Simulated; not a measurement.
# A breaking trace: C4, between Ag (111) faces with pyramids, part 3 of 5

Wanted: the geometry, energy and conductance at each step of a pull.

DFT PBE, plane waves, PAW; relaxation of a junction, electrodes held but for their tips (the session's first sound run).

So far, conductance of the junction (G₀): step 3 (transmission between the leads, displacement 0 Å) 0.0242.

## (5) Transmission between the leads, displacement 0.4 Å

This step: DFT PBE, plane waves, PAW; transmission of a junction between electrodes.

The transmission is computed for this geometry in the same way.

The input, input.yaml:

```yaml
crystal:
  lattice:
    - [8.8034794258, 0.0, 0.0]
    - [4.4017397129, 7.6240368244, 0.0]
    - [0.0, 0.0, 29.6575920478]
  atoms:
    - { symbol: Ag, position: [0.722222222, 0.722222222, 0.0] }
    - { symbol: Ag, position: [0.722222222, 0.055555556, 0.0] }
    - { symbol: Ag, position: [0.722222222, 0.388888889, 0.0] }
    - { symbol: Ag, position: [0.055555556, 0.722222222, 0.0] }
    - { symbol: Ag, position: [0.0555555557, 0.0555555557, 0.0] }
    - { symbol: Ag, position: [0.0555555557, 0.3888888887, 0.0] }
    - { symbol: Ag, position: [0.388888889, 0.722222222, 0.0] }
    - { symbol: Ag, position: [0.3888888887, 0.0555555557, 0.0] }
    - { symbol: Ag, position: [0.388888889, 0.388888889, 0.0] }
    - { symbol: Ag, position: [0.8333333333, 0.8333333333, 0.080788879] }
    - { symbol: Ag, position: [0.833333333, 0.166666667, 0.080788879] }
    - { symbol: Ag, position: [0.833333333, 0.5, 0.080788879] }
    - { symbol: Ag, position: [0.166666667, 0.833333333, 0.080788879] }
    - { symbol: Ag, position: [0.1666666667, 0.1666666667, 0.080788879] }
    - { symbol: Ag, position: [0.166666667, 0.5, 0.080788879] }
    - { symbol: Ag, position: [0.5, 0.833333333, 0.080788879] }
    - { symbol: Ag, position: [0.5, 0.166666667, 0.080788879] }
    - { symbol: Ag, position: [0.5, 0.5, 0.080788879] }
    - { symbol: Ag, position: [0.9444444443, 0.9444444443, 0.161577758] }
    - { symbol: Ag, position: [0.944444444, 0.277777778, 0.161577758] }
    - { symbol: Ag, position: [0.9444444443, 0.6111111113, 0.161577758] }
    - { symbol: Ag, position: [0.277777778, 0.944444444, 0.161577758] }
    - { symbol: Ag, position: [0.277777778, 0.277777778, 0.161577758] }
    - { symbol: Ag, position: [0.277777778, 0.611111111, 0.161577758] }
    - { symbol: Ag, position: [0.6111111113, 0.9444444443, 0.161577758] }
    - { symbol: Ag, position: [0.611111111, 0.277777778, 0.161577758] }
    - { symbol: Ag, position: [0.611111111, 0.611111111, 0.161577758] }
    - { symbol: Ag, position: [0.3932166992, 0.3932166992, 0.2405186757] }
    - { symbol: Ag, position: [0.7135666017, 0.3932166992, 0.2405186757] }
    - { symbol: Ag, position: [0.3932166992, 0.7135666017, 0.2405186757] }
    - { symbol: Ag, position: [0.5, 0.5, 0.3240414235] }
    - { symbol: C, position: [0.5, 0.5, 0.3943542471] }
    - { symbol: C, position: [0.5, 0.5, 0.4366446502] }
    - { symbol: C, position: [0.5, 0.5, 0.4825664708] }
    - { symbol: C, position: [0.5, 0.5, 0.5248568738] }
    - { symbol: Ag, position: [0.5, 0.5, 0.5951696975] }
    - { symbol: Ag, position: [0.6067833008, 0.6067833008, 0.6786924453] }
    - { symbol: Ag, position: [0.2864333983, 0.6067833008, 0.6786924453] }
    - { symbol: Ag, position: [0.6067833008, 0.2864333983, 0.6786924453] }
    - { symbol: Ag, position: [0.388888889, 0.388888889, 0.757633363] }
    - { symbol: Ag, position: [0.388888889, 0.722222222, 0.757633363] }
    - { symbol: Ag, position: [0.3888888887, 0.0555555557, 0.757633363] }
    - { symbol: Ag, position: [0.722222222, 0.388888889, 0.757633363] }
    - { symbol: Ag, position: [0.722222222, 0.722222222, 0.757633363] }
    - { symbol: Ag, position: [0.722222222, 0.055555556, 0.757633363] }
    - { symbol: Ag, position: [0.0555555557, 0.3888888887, 0.757633363] }
    - { symbol: Ag, position: [0.055555556, 0.722222222, 0.757633363] }
    - { symbol: Ag, position: [0.0555555557, 0.0555555557, 0.757633363] }
    - { symbol: Ag, position: [0.5, 0.5, 0.838422242] }
    - { symbol: Ag, position: [0.5, 0.833333333, 0.838422242] }
    - { symbol: Ag, position: [0.5, 0.166666667, 0.838422242] }
    - { symbol: Ag, position: [0.833333333, 0.5, 0.838422242] }
    - { symbol: Ag, position: [0.8333333333, 0.8333333333, 0.838422242] }
    - { symbol: Ag, position: [0.833333333, 0.166666667, 0.838422242] }
    - { symbol: Ag, position: [0.166666667, 0.5, 0.838422242] }
    - { symbol: Ag, position: [0.166666667, 0.833333333, 0.838422242] }
    - { symbol: Ag, position: [0.1666666667, 0.1666666667, 0.838422242] }
    - { symbol: Ag, position: [0.611111111, 0.611111111, 0.919211121] }
    - { symbol: Ag, position: [0.6111111113, 0.9444444443, 0.919211121] }
    - { symbol: Ag, position: [0.611111111, 0.277777778, 0.919211121] }
    - { symbol: Ag, position: [0.9444444443, 0.6111111113, 0.919211121] }
    - { symbol: Ag, position: [0.9444444443, 0.9444444443, 0.919211121] }
    - { symbol: Ag, position: [0.944444444, 0.277777778, 0.919211121] }
    - { symbol: Ag, position: [0.277777778, 0.611111111, 0.919211121] }
    - { symbol: Ag, position: [0.277777778, 0.944444444, 0.919211121] }
    - { symbol: Ag, position: [0.277777778, 0.277777778, 0.919211121] }
kpoints:
  mp_grid: { grid: [4, 4, 1] }
scf:
  occupations: { method: fermi_dirac, width: 0.1 }
hamiltonian:
  xc: pbe
output:
  transmission:
    leads: [[57, 0]]
    e_range: [-0.42, 0.42]
    de: 0.035
    kmesh: [4, 4]
  write_potential: true
  write_density: true
  volumetric_format: npy
```

Started as:

```
> dft run input.yaml --threads 16 --pin off --max-ram 61440MiB --backend cuda --events-out ev --progress --plain --runs-dir out --max-vram 78GiB
```

Numbers of over 12 decimals in the logs are rounded to 6 here.

The log of the run:

```text
[...]
Crystal: 66 atoms, lattice volume = 1990.560 Å³
Basis set: ecut = 420 eV, 38937 PW (Γ)
Bands: 717, of which v1, the nominal top of the filled ones, is band 597 counted from 1 (596 counted from 0)
Symmetry: 12 space group operations
[...]
k-points: 4 of 16
[...]
SCF iter   1: F=—  HF=-471603.204936 eV  |F-HF|=—  |Δ(HF+E_count)|=         —  Δρ=4.56e-3  dr2=4.40e0  ethr=1.77e-3  ⟨swp⟩=5.0  Hψ=9953  notcnv=0  defer=343
[...]
SCF iter   6: F=—  HF=-471602.460478 eV  |F-HF|=—  |Δ(HF+E_count)|=   1.06e-1  Δρ=6.53e-4  dr2=1.75e-1  ethr=1.23e-4  ⟨swp⟩=2.0  Hψ=2684  notcnv=0  defer=338
[...]
SCF iter  16: F=—  HF=-471602.453242 eV  |F-HF|=—  |Δ(HF+E_count)|=   2.85e-5  Δρ=1.79e-5  dr2=8.43e-5  ethr=4.54e-9  ⟨swp⟩=2.0  Hψ=3433  notcnv=0  defer=342
[...]
SCF iter  18: F=-471602.453239 eV  HF=-471602.453239 eV  |F-HF|=9.27e-8  |Δ(HF+E_count)|=   7.61e-8  Δρ=6.48e-7  dr2=9.52e-8  ethr=8.38e-12  ⟨swp⟩=13.0  Hψ=13638  notcnv=0
SCF 1 converged in 18 iterations: F = -471602.453239 eV  dr2 = 9.52e-8
[...]
transmission: 24 of 148 steps passed
transmission: 39 of 148 steps passed
[...]
transmission: 148 of 148 steps passed
[...]
SCF converged after 18 iterations
[...]
--- Transmission ---
  basis      : 583 plane waves across, 37 finite elements along
  points     : 4, standing for a mesh of 4 x 4
  on the GPU : 4 of these points
[...]
filled         : 7.0 meV over the level at which it is neutral
    channels       : 7.687500e0 a spin
[...]
junction   : crystal 0 to crystal 0, -0.50 to 26.76 Å
    transmission   : 1.615530e-2 a spin
[...]
resistance     : 4.8622e-1 Ω µm² beyond half of each lead's own
```

It took 52 s on 1 × NVIDIA GB200 with 16 threads of Arm Neoverse V2, shared host; peak memory 6.4 GiB.

This step gave:

| Item | Value |
| --- | --- |
| energy at zero smearing | -471602.0717 eV |
| transmission at the energy nearest the Fermi level, one spin | 0.01616 |
| step of the lead's Hamiltonian | 34 meV |
| conductance of the junction | 0.01777 G₀ |
| conductance of the bulk lead, a 3×3 cell, mean over the mesh | 7.679 G₀ |

Transmission, one spin against energy, zero at the Fermi level:

```
energy (eV)  transmission, one spin
     -0.420                  0.0166
     -0.385                  0.0293
     -0.350                  0.0637
     -0.315                   0.193
     -0.280                    1.25
     -0.245                   0.697
     -0.210                   0.171
     -0.175                  0.0775
     -0.140                  0.0460
     -0.105                  0.0315
     -0.070                  0.0238
     -0.035                  0.0192
      0.000                  0.0162
      0.035                  0.0147
      0.070                  0.0153
      0.105                  0.0145
      0.140                  0.0121
      0.175                  0.0106
      0.210                 0.00969
      0.245                 0.00928
      0.315                 0.00681
      0.350                 0.00812
      0.385                 0.00935
      0.420                 0.00839
```

The conductance is 0.0178 G₀. The conductance is 0.74 times that of the last run that gave one. The lead's Hamiltonian steps by 34.0 meV, which the program calls too much for a lead. The largest term of the program's error estimate is 43 %, from the steps of its leads' Hamiltonians or their offsets.

## (6) Relaxing the junction, displacement 0.8 Å

This step: DFT PBE, plane waves, PAW; relaxation of a junction, electrodes held but for their tips.

The electrodes are moved to a displacement of 0.8 Å, starting from the last relaxed geometry, with the added length put in thirds behind each tip atom and into one gap between the tips; the free atoms then relax.

The cell differs from the one that the last finished run ended in (c 29.658 → 30.058 Å).

The input, input.yaml:

```yaml
crystal:
  lattice:
    - [8.8034794258, 0.0, 0.0]
    - [4.4017397129, 7.6240368244, 0.0]
    - [0.0, 0.0, 30.0575920478]
  atoms:
    - { symbol: Ag, position: [0.722222222, 0.722222222, 0.0] }
    - { symbol: Ag, position: [0.722222222, 0.055555556, 0.0] }
    - { symbol: Ag, position: [0.722222222, 0.388888889, 0.0] }
    - { symbol: Ag, position: [0.055555556, 0.722222222, 0.0] }
    - { symbol: Ag, position: [0.055555556, 0.055555556, 0.0] }
    - { symbol: Ag, position: [0.055555556, 0.388888889, 0.0] }
    - { symbol: Ag, position: [0.388888889, 0.722222222, 0.0] }
    - { symbol: Ag, position: [0.388888889, 0.055555556, 0.0] }
    - { symbol: Ag, position: [0.388888889, 0.388888889, 0.0] }
    - { symbol: Ag, position: [0.833333333, 0.833333333, 0.079713758] }
    - { symbol: Ag, position: [0.833333333, 0.166666667, 0.079713758] }
    - { symbol: Ag, position: [0.833333333, 0.5, 0.079713758] }
    - { symbol: Ag, position: [0.166666667, 0.833333333, 0.079713758] }
    - { symbol: Ag, position: [0.166666667, 0.166666667, 0.079713758] }
    - { symbol: Ag, position: [0.166666667, 0.5, 0.079713758] }
    - { symbol: Ag, position: [0.5, 0.833333333, 0.079713758] }
    - { symbol: Ag, position: [0.5, 0.166666667, 0.079713758] }
    - { symbol: Ag, position: [0.5, 0.5, 0.079713758] }
    - { symbol: Ag, position: [0.944444444, 0.944444444, 0.159427516] }
    - { symbol: Ag, position: [0.944444444, 0.277777778, 0.159427516] }
    - { symbol: Ag, position: [0.944444444, 0.611111111, 0.159427516] }
    - { symbol: Ag, position: [0.277777778, 0.944444444, 0.159427516] }
    - { symbol: Ag, position: [0.277777778, 0.277777778, 0.159427516] }
    - { symbol: Ag, position: [0.277777778, 0.611111111, 0.159427516] }
    - { symbol: Ag, position: [0.611111111, 0.944444444, 0.159427516] }
    - { symbol: Ag, position: [0.611111111, 0.277777778, 0.159427516] }
    - { symbol: Ag, position: [0.611111111, 0.611111111, 0.159427516] }
    - { symbol: Ag, position: [0.393216699, 0.393216699, 0.237317905] }
    - { symbol: Ag, position: [0.713566602, 0.393216699, 0.237317905] }
    - { symbol: Ag, position: [0.393216699, 0.713566602, 0.237317905] }
    - { symbol: Ag, position: [0.5, 0.5, 0.324165078] }
    - { symbol: C, position: [0.5, 0.5, 0.393542194] }
    - { symbol: C, position: [0.5, 0.5, 0.435269805] }
    - { symbol: C, position: [0.5, 0.5, 0.485016437] }
    - { symbol: C, position: [0.5, 0.5, 0.526744048] }
    - { symbol: Ag, position: [0.5, 0.5, 0.596121164] }
    - { symbol: Ag, position: [0.606783301, 0.606783301, 0.682968337] }
    - { symbol: Ag, position: [0.286433398, 0.606783301, 0.682968337] }
    - { symbol: Ag, position: [0.606783301, 0.286433398, 0.682968337] }
    - { symbol: Ag, position: [0.388888889, 0.388888889, 0.760858726] }
    - { symbol: Ag, position: [0.388888889, 0.722222222, 0.760858726] }
    - { symbol: Ag, position: [0.388888889, 0.055555556, 0.760858726] }
    - { symbol: Ag, position: [0.722222222, 0.388888889, 0.760858726] }
    - { symbol: Ag, position: [0.722222222, 0.722222222, 0.760858726] }
    - { symbol: Ag, position: [0.722222222, 0.055555556, 0.760858726] }
    - { symbol: Ag, position: [0.055555556, 0.388888889, 0.760858726] }
    - { symbol: Ag, position: [0.055555556, 0.722222222, 0.760858726] }
    - { symbol: Ag, position: [0.055555556, 0.055555556, 0.760858726] }
    - { symbol: Ag, position: [0.5, 0.5, 0.840572484] }
    - { symbol: Ag, position: [0.5, 0.833333333, 0.840572484] }
    - { symbol: Ag, position: [0.5, 0.166666667, 0.840572484] }
    - { symbol: Ag, position: [0.833333333, 0.5, 0.840572484] }
    - { symbol: Ag, position: [0.833333333, 0.833333333, 0.840572484] }
    - { symbol: Ag, position: [0.833333333, 0.166666667, 0.840572484] }
    - { symbol: Ag, position: [0.166666667, 0.5, 0.840572484] }
    - { symbol: Ag, position: [0.166666667, 0.833333333, 0.840572484] }
    - { symbol: Ag, position: [0.166666667, 0.166666667, 0.840572484] }
    - { symbol: Ag, position: [0.611111111, 0.611111111, 0.920286242] }
    - { symbol: Ag, position: [0.611111111, 0.944444444, 0.920286242] }
    - { symbol: Ag, position: [0.611111111, 0.277777778, 0.920286242] }
    - { symbol: Ag, position: [0.944444444, 0.611111111, 0.920286242] }
    - { symbol: Ag, position: [0.944444444, 0.944444444, 0.920286242] }
    - { symbol: Ag, position: [0.944444444, 0.277777778, 0.920286242] }
    - { symbol: Ag, position: [0.277777778, 0.611111111, 0.920286242] }
    - { symbol: Ag, position: [0.277777778, 0.944444444, 0.920286242] }
    - { symbol: Ag, position: [0.277777778, 0.277777778, 0.920286242] }
kpoints:
  mp_grid: { grid: [2, 2, 1] }
scf:
  occupations: { method: fermi_dirac, width: 0.1 }
hamiltonian:
  xc: pbe
relax:
  constraints:
    - { sites: [0, 1, 2, 3, 4, 5, 6, 7, 8, 9, 10, 11, 12, 13, 14, 15, 16, 17, 18, 19, 20, 21, 22, 23, 24, 25, 26, 39, 40, 41, 42, 43, 44, 45, 46, 47, 48, 49, 50, 51, 52, 53, 54, 55, 56, 57, 58, 59, 60, 61, 62, 63, 64, 65] }
  f_tol: 0.05
  max_steps: 45
```

The log of the run:

```text
[...]
Crystal: 66 atoms, lattice volume = 2017.407 Å³
Basis set: ecut = 420 eV, 39455 PW (Γ), exchange–correlation on 120×120×432 points (8 copies of the dense FFT grid, shifted against one another)
Bands: 717, of which v1, the nominal top of the filled ones, is band 597 counted from 1 (596 counted from 0)
Symmetry: 12 space group operations
[...]
k-points: 2 of 4
[...]
- { symbol: Ag, position: [0.388889, 0.055556, 0.0] }
[...]
- { symbol: C, position: [0.5, 0.500000, 0.395604] }
    - { symbol: C, position: [0.5, 0.500000, 0.437432] }
    - { symbol: C, position: [0.5, 0.500000, 0.482855] }
    - { symbol: C, position: [0.5, 0.500000, 0.524682] }
[...]
- { symbol: Ag, position: [0.944444, 0.277777778, 0.920286] }
    - { symbol: Ag, position: [0.277778, 0.611111111, 0.920286] }
    - { symbol: Ag, position: [0.277777778, 0.944444444, 0.920286] }
    - { symbol: Ag, position: [0.277778, 0.277777778, 0.920286] }
[key lines of the parts left out:]
SCF converged after 5 iterations
```

Wall time 6 s (1 × NVIDIA GB200 with 16 threads); peak memory 1.6 GiB; 15 s of CPU time.

The steps of the relaxation:

```
step  energy less that of the first step (eV)  largest force component (eV/Å)
   1                                   0.0000                          3.5568
   2                                  -0.2476                          2.0026
   3                                  -0.2874                          0.9738
   4                                  -0.2946                          0.0415
   5                                  -0.2947                          0.0591
   6                                  -0.2947                          0.0089
```

The run keeps the 12 symmetry operations that it works with, so distortions that break them were not tested.

The atoms that moved most (Å):

```
atom      dx      dy      dz  length
 C33   0.000   0.000   0.065   0.065
 C34   0.000   0.000  -0.065   0.065
 C32   0.000   0.000   0.062   0.062
 C35   0.000   0.000  -0.062   0.062
Ag36   0.000   0.000  -0.040   0.040
Ag31   0.000   0.000   0.040   0.040
Ag29  -0.008   0.004   0.024   0.026
Ag30   0.000  -0.009   0.024   0.026
```

The largest force component on a free atom ends at 0.009 eV/Å, under the limit of 0.05. The apex atoms end 8.09 Å apart, and their nearest bridge atoms lie at 2.11 Å (Ag–C) and 2.11 Å (Ag–C).

(Continued in part 4 of 5.)

[Logs are printed without paths, hosts, clocks, repeated set-up lines and the standing remarks that a program may print on its own settings, such as how far it seeks lower states.]

[Hosts, paths, dates, database ids (printed as entryN), source tags and the programs' standing remarks are cut or masked in the printed files.]
